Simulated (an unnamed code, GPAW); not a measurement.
# A Re chain with two B atoms in line: transmission at several levels, part 2 of 2

Wanted: the zero-bias transmission of a Re chain with two B atoms in line on a ladder of levels.

GPAW 26.7.0 and the unnamed code; GPAW LCAO, PAW setups; Landauer transmission from Green's functions with principal layers (ASE), zero bias.

So far, transmission at the Fermi level (one spin): step 4 (double-zeta polarised basis) 2.14; step 5 (basis szp(dzp)) 2.10; step 6 (basis sz(dzp)) 2.11.

## (7) LDA in the dzp basis: xc = "LDA"

Back in the dzp basis, the functional changes from PBE to LDA, to set the spread between functionals beside that between bases.

The input, run.py:

```python
import json
import numpy as np
from ase import Atoms
from ase.transport.calculators import TransportCalculator
from gpaw import GPAW, FermiDirac
from gpaw.lcao.tools import get_lcao_hamiltonian
from scipy.linalg import eigh

# The junction with lead layers at both ends, along the third cell vector
device = Atoms(
    ['Re', 'Re', 'Re', 'Re', 'Re', 'Re', 'Re', 'B', 'B', 'Re', 'Re', 'Re', 'Re', 'Re', 'Re', 'Re'],
    positions=[
        [4.50000, 4.50000, 1.12500],
        [4.50000, 4.50000, 3.37500],
        [4.50000, 4.50000, 5.62500],
        [4.50000, 4.50000, 7.87500],
        [4.50000, 4.50000, 10.12500],
        [4.50000, 4.50000, 12.37500],
        [4.50000, 4.50000, 14.62500],
        [4.50000, 4.50000, 16.51240],
        [4.50000, 4.50000, 18.06240],
        [4.50000, 4.50000, 19.94980],
        [4.50000, 4.50000, 22.19980],
        [4.50000, 4.50000, 24.44980],
        [4.50000, 4.50000, 26.69980],
        [4.50000, 4.50000, 28.94980],
        [4.50000, 4.50000, 31.19980],
        [4.50000, 4.50000, 33.44980]],
    cell=[[9.0, 0.0, 0.0], [0.0, 9.0, 0.0], [0.0, 0.0, 34.5748]],
    pbc=True)

# One principal layer of the lead: the first 5 atoms of the device
lead = Atoms(
    ['Re', 'Re', 'Re', 'Re', 'Re'],
    positions=[
        [4.50000, 4.50000, 1.12500],
        [4.50000, 4.50000, 3.37500],
        [4.50000, 4.50000, 5.62500],
        [4.50000, 4.50000, 7.87500],
        [4.50000, 4.50000, 10.12500]],
    cell=[[9.0, 0.0, 0.0], [0.0, 9.0, 0.0], [0.0, 0.0, 11.25]],
    pbc=True)

settings = dict(mode='lcao', basis='dzp', xc='LDA', h=0.2,
                occupations=FermiDirac(0.1), maxiter=250,
                mixer=dict(beta=0.1, nmaxold=8, weight=100.0),
                convergence=dict(density=0.0001))
energies = np.arange(-2, 2 + 1e-9, 0.05)
eta = 0.0001
n1, n2 = 1, 1
# k and -k transmit alike, so half of the mesh across the current serves
mesh = [(i, j) for i in range(n1) for j in range(n2) if (i, j) <= (-i % n1, -j % n2)]
weights = np.array([1 if (i, j) == (-i % n1, -j % n2) else 2 for i, j in mesh]) / (n1 * n2)

# [... helper functions left out ...]
fermi_lead = ground_state(lead, (1, 1, 10), 'lead.txt')
fermi_device = ground_state(device, (1, 1, 3), 'device.txt')
# [... loop over the mesh left out, but for ...]
        # Shift the lead onto the potential of the device's first layer
        shift = ((H[:, 0, 0] - H0[:, 0, 0]) / S0[0, 0]).real.mean()
# [...]
kT = 8.617333e-5 * 77
bias = [0.1, 0.2, 0.5, 1.0, 1.5, 2.0]
# [... integrals and printing left out ...]
```

On the command line:

```sh
> OMP_NUM_THREADS=1 OPENBLAS_NUM_THREADS=2 python run.py
```

What it wrote:

```text
basis functions: device 404, principal layer 135
Fermi level: lead -3.3546 eV, device -3.4910 eV; lead shifted by -0.0060 eV
largest coupling past the next layer 1.62e-06 eV, largest misfit of the first layer 0.087 eV
  E-E_F (eV)   T (one spin)  [channel counts left out]
    -2.000    6.8426e-01
    -1.950    7.0434e-01
    -1.900    7.2622e-01
[...]
1.950    1.4343e+00
     2.000    1.0697e+00
conductance at 77 K: 2.1255 G0 a cell; thermopower -0.2099 uV/K
current from the zero-bias T(E) at 0.1 V: 16.467 uA
current from the zero-bias T(E) at 0.2 V: 32.927 uA
current from the zero-bias T(E) at 0.5 V: 82.181 uA
current from the zero-bias T(E) at 1.0 V: 163.3 uA
current from the zero-bias T(E) at 1.5 V: 241.88 uA
current from the zero-bias T(E) at 2.0 V: 316.1 uA
```

Numbers from this step:

* conductance: 2.126 G₀
* largest coupling past the next principal layer: 1.62e-6 eV
* largest misfit of the first principal layer: 0.08702 eV
* shift that aligns the lead: -0.005969 eV
* basis functions of the junction: 404
* basis functions of a principal layer: 135
* transmission at the Fermi level (one spin): 2.126

The conductance, 2.13 G₀, lies 0.5 % below that of the dzp run.

## (8) Result by level

Results by setting:

| no. | run | conductance (G₀) |
| --- | --- | --- |
| 1 | dzp | 2.136 |
| 2 | szp | 2.100 |
| 3 | sz | 2.107 |
| 4 | dzp LDA | 2.126 |

## (9) Potential alignment off, grid spacing 0.25, broadening 1e-05

Without the shift, lead and junction are matched by their Fermi levels alone. The real-space grid carries density and potential; a coarse one breaks translation symmetry along the lead and scatters electrons that should pass. The broadening keeps the Green's functions finite; too large a value absorbs electrons where channels are open and leaks them where none are.

Changes to run.py since step 7:

```diff
@@ -43,3 +43,3 @@
 
-settings = dict(mode='lcao', basis='dzp', xc='LDA', h=0.2,
+settings = dict(mode='lcao', basis='dzp', xc='PBE', h=0.25,
                 occupations=FermiDirac(0.1), maxiter=250,
@@ -48,3 +48,3 @@
 energies = np.arange(-2, 2 + 1e-9, 0.05)
-eta = 0.0001
+eta = 1e-05
 n1, n2 = 1, 1
@@ -58,4 +58,4 @@
 # [... loop over the mesh left out, but for ...]
-        # Shift the lead onto the potential of the device's first layer
-        shift = ((H[:, 0, 0] - H0[:, 0, 0]) / S0[0, 0]).real.mean()
+        # Lead and device are aligned by their Fermi levels alone
+        shift = 0.0
 # [...]
```

What it wrote:

```text
basis functions: device 404, principal layer 135
Fermi level: lead -3.0899 eV, device -3.2293 eV; lead shifted by 0.0000 eV
largest coupling past the next layer 1.50e-06 eV, largest misfit of the first layer 0.090 eV
  E-E_F (eV)   T (one spin)  [channel counts left out]
    -2.000    7.1291e-01
    -1.950    7.3258e-01
    -1.900    7.5415e-01
    -1.850    7.7780e-01
    -1.800    8.0369e-01
    -1.750    8.3196e-01
    -1.700    8.6275e-01
    -1.650    8.9615e-01
    -1.600    9.3266e-01
    -1.550    9.7166e-01
    -1.500    1.0136e+00
    -1.450    1.0584e+00
    -1.400    1.1059e+00
    -1.350    1.1562e+00
    -1.300    1.2085e+00
    -1.250    1.2628e+00
[...]
1.650    1.9331e+00
     1.700    1.8785e+00
     1.750    1.8105e+00
     1.800    1.7211e+00
     1.850    1.5993e+00
     1.900    1.4249e+00
     1.950    1.1019e+00
     2.000    3.8200e-01
conductance at 77 K: 2.1389 G0 a cell; thermopower -0.2185 uV/K
current from the zero-bias T(E) at 0.1 V: 16.571 uA
current from the zero-bias T(E) at 0.2 V: 33.136 uA
current from the zero-bias T(E) at 0.5 V: 82.73 uA
current from the zero-bias T(E) at 1.0 V: 164.56 uA
current from the zero-bias T(E) at 1.5 V: 244.1 uA
current from the zero-bias T(E) at 2.0 V: 319.45 uA
```

The run finished with changed settings (align = false, h = 0.25 and eta = 1e-05); it serves as a test.

Side by side:

| quantity | this run | sound run | difference |
| --- | --- | --- | --- |
| conductance (G₀) | 2.1389 | 2.1357 | 0.00320 |
| largest coupling past the next principal layer (eV) | 1.496e-6 | 1.496e-6 | 1.1e-10 |
| largest misfit of the first principal layer (eV) | 0.089704 | 0.088851 | 8.5e-4 |
| shift that aligns the lead (eV) | 0 | -0.0028340 | 0.00283 |
| transmission at the Fermi level (one spin) | 2.1390 | 2.1357 | 0.00320 |

## (10) SCF mesh 1×1×1

The SCF mesh sets the Fermi level of the repeated cell.

Changes to run.py since step 9:

```diff
@@ -43,3 +43,3 @@
 
-settings = dict(mode='lcao', basis='dzp', xc='PBE', h=0.25,
+settings = dict(mode='lcao', basis='dzp', xc='PBE', h=0.2,
                 occupations=FermiDirac(0.1), maxiter=250,
@@ -48,3 +48,3 @@
 energies = np.arange(-2, 2 + 1e-9, 0.05)
-eta = 1e-05
+eta = 0.0001
 n1, n2 = 1, 1
@@ -56,6 +56,6 @@
 fermi_lead = ground_state(lead, (1, 1, 10), 'lead.txt')
-fermi_device = ground_state(device, (1, 1, 3), 'device.txt')
+fermi_device = ground_state(device, (1, 1, 1), 'device.txt')
 # [... loop over the mesh left out, but for ...]
-        # Lead and device are aligned by their Fermi levels alone
-        shift = 0.0
+        # Shift the lead onto the potential of the device's first layer
+        shift = ((H[:, 0, 0] - H0[:, 0, 0]) / S0[0, 0]).real.mean()
 # [...]
```

What it wrote:

```text
basis functions: device 404, principal layer 135
Fermi level: lead -3.0903 eV, device -3.1559 eV; lead shifted by -0.0844 eV
largest coupling past the next layer 1.50e-06 eV, largest misfit of the first layer 0.218 eV
  E-E_F (eV)   T (one spin)  [channel counts left out]
    -2.000    8.3302e-01
    -1.950    8.6613e-01
    -1.900    9.0078e-01
    -1.850    9.3687e-01
    -1.800    9.7438e-01
    -1.750    1.0134e+00
    -1.700    1.0542e+00
    -1.650    1.0966e+00
    -1.600    1.1411e+00
    -1.550    1.1876e+00
    -1.500    1.2362e+00
    -1.450    1.2868e+00
    -1.400    1.3392e+00
    -1.350    1.3931e+00
    -1.300    1.4482e+00
    -1.250    1.5039e+00
[...]
1.650    1.8583e+00
     1.700    1.8192e+00
     1.750    1.7680e+00
     1.800    1.7282e+00
     1.850    1.6177e+00
     1.900    1.1692e+00
     1.950    1.1711e-01
     2.000    1.1869e-01
conductance at 77 K: 2.1794 G0 a cell; thermopower -0.1602 uV/K
current from the zero-bias T(E) at 0.1 V: 16.886 uA
current from the zero-bias T(E) at 0.2 V: 33.769 uA
current from the zero-bias T(E) at 0.5 V: 84.376 uA
current from the zero-bias T(E) at 1.0 V: 168.25 uA
current from the zero-bias T(E) at 1.5 V: 250.51 uA
current from the zero-bias T(E) at 2.0 V: 329.36 uA
```

The run finished with changed settings (scf_mesh = [1, 1, 1]); it serves as a test.

Side by side:

| quantity | this run | sound run | difference |
| --- | --- | --- | --- |
| conductance (G₀) | 2.1794 | 2.1357 | 0.0438 |
| largest misfit of the first principal layer (eV) | 0.21847 | 0.088851 | 0.130 |
| shift that aligns the lead (eV) | -0.084368 | -0.0028340 | -0.0815 |
| transmission at the Fermi level (one spin) | 2.1795 | 2.1357 | 0.0437 |

The two runs differ clearly in the largest misfit of the first principal layer: 0.218 eV against 0.0889 eV.

## (11) Summary of results

```
conductance                                        : 2.14 G₀
transmission at the Fermi level, mean of the spins : 2.14
thermopower                                        : about 0 (under 1.5 μV/K)
```

In the dzp basis the junction conducts 2.14 G₀ at 77 K, with T = 2.14 a spin at the Fermi level; the sz basis reaches that conductance within 10 %. At the Fermi level the three most open eigenchannels pass 0.92, 0.92 and 0.30. The geometry was built from estimated bond lengths and not relaxed, so the numbers describe this model structure. The run had no spin polarisation, so a magnetic state, which chains and small molecules with open shells often have, wasn't tested. Spin-orbit coupling is left out, which matters for the heavy atoms here. An evenly spaced straight chain is an idealisation: free chains tend to dimerise, zigzag or, where a band edge lies near the Fermi level, turn magnetic. The currents use the zero-bias T(E) throughout, which holds only while the bias is small against the distance to the nearest feature. The energy step is wider than the thermal energy, so the conductance and thermopower rest on interpolation of T(E).

[Logs are printed without paths, hosts, clocks, repeated set-up lines and the standing remarks that a program may print on its own settings, such as how far it seeks lower states.]

[Hosts, paths, dates, database ids (printed as entryN), source tags and the programs' standing remarks are cut or masked in the printed files.]
